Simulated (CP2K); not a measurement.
Consider maleimide at its PBE geometry (Å).

```xyz
10

O     2.4157   -0.3581    0.1300
C     1.2071   -0.1874    0.0644
N     0.5442    1.0459    0.1294
C    -0.8442    0.8840    0.0209
O    -1.6755    1.7791    0.0412
C    -1.0653   -0.5945   -0.1226
C     0.1235   -1.2167   -0.0981
H     1.0105    1.9408    0.2374
H    -2.0613   -1.0160   -0.2260
H     0.3454   -2.2771   -0.1766
```

Method: CP2K XAS_TDP, all-electron GAPW, PBEh(45%), aug-cc-pVDZ, TDA, GW2X-corrected core level, no relativity.

**Question.** Where do the N K-edge lines lie, and how strong are they?

Leading lines: N3 404.17 eV. The leading line of an atom is its first one with 35 % of the strongest within 2.5 eV of its lowest line over the strength cut. Core ionisation energies at this level: N3 407.15 eV.

The first six lines of each atom with a strength over 0.0015:

```csv
atom,energy (eV),states,"strength, one atom",above the computed threshold
N3 (bonded to 2 C and H),404.17,1,0.0289,
,404.50,1,0.0150,
,405.77,1,0.0055,
,406.63,1,0.0030,
,406.81,1,0.0112,
,407.87,1,0.0026,yes
```

Lines are vertical, at one geometry, with no vibrational structure. GW2X ionisation energies and lines can be off by 1 to 2 eV either way, and a good line position may hide errors that cancel. These values hold no scalar relativity, about 0.2 eV for N 1s. Rydberg lines, and the discretised continuum above threshold, depend on the basis and the box.

Measured cost: 22 s on 2 threads of Arm Neoverse V2, shared host (CP2K, core-level spectrum, PBEh(45%), all-electron, C4H3NO2, 10 atoms, basis aug-cc-pVDZ).

[Banner, clock and machine lines of the logs are left out without a mark of their own.]

[Logs are printed without paths, hosts, clocks, repeated set-up lines and the standing remarks that a program may print on its own settings, such as how far it seeks lower states.]

[Hosts, paths, dates, database ids (printed as entryN), source tags and the programs' standing remarks are cut or masked in the printed files.]
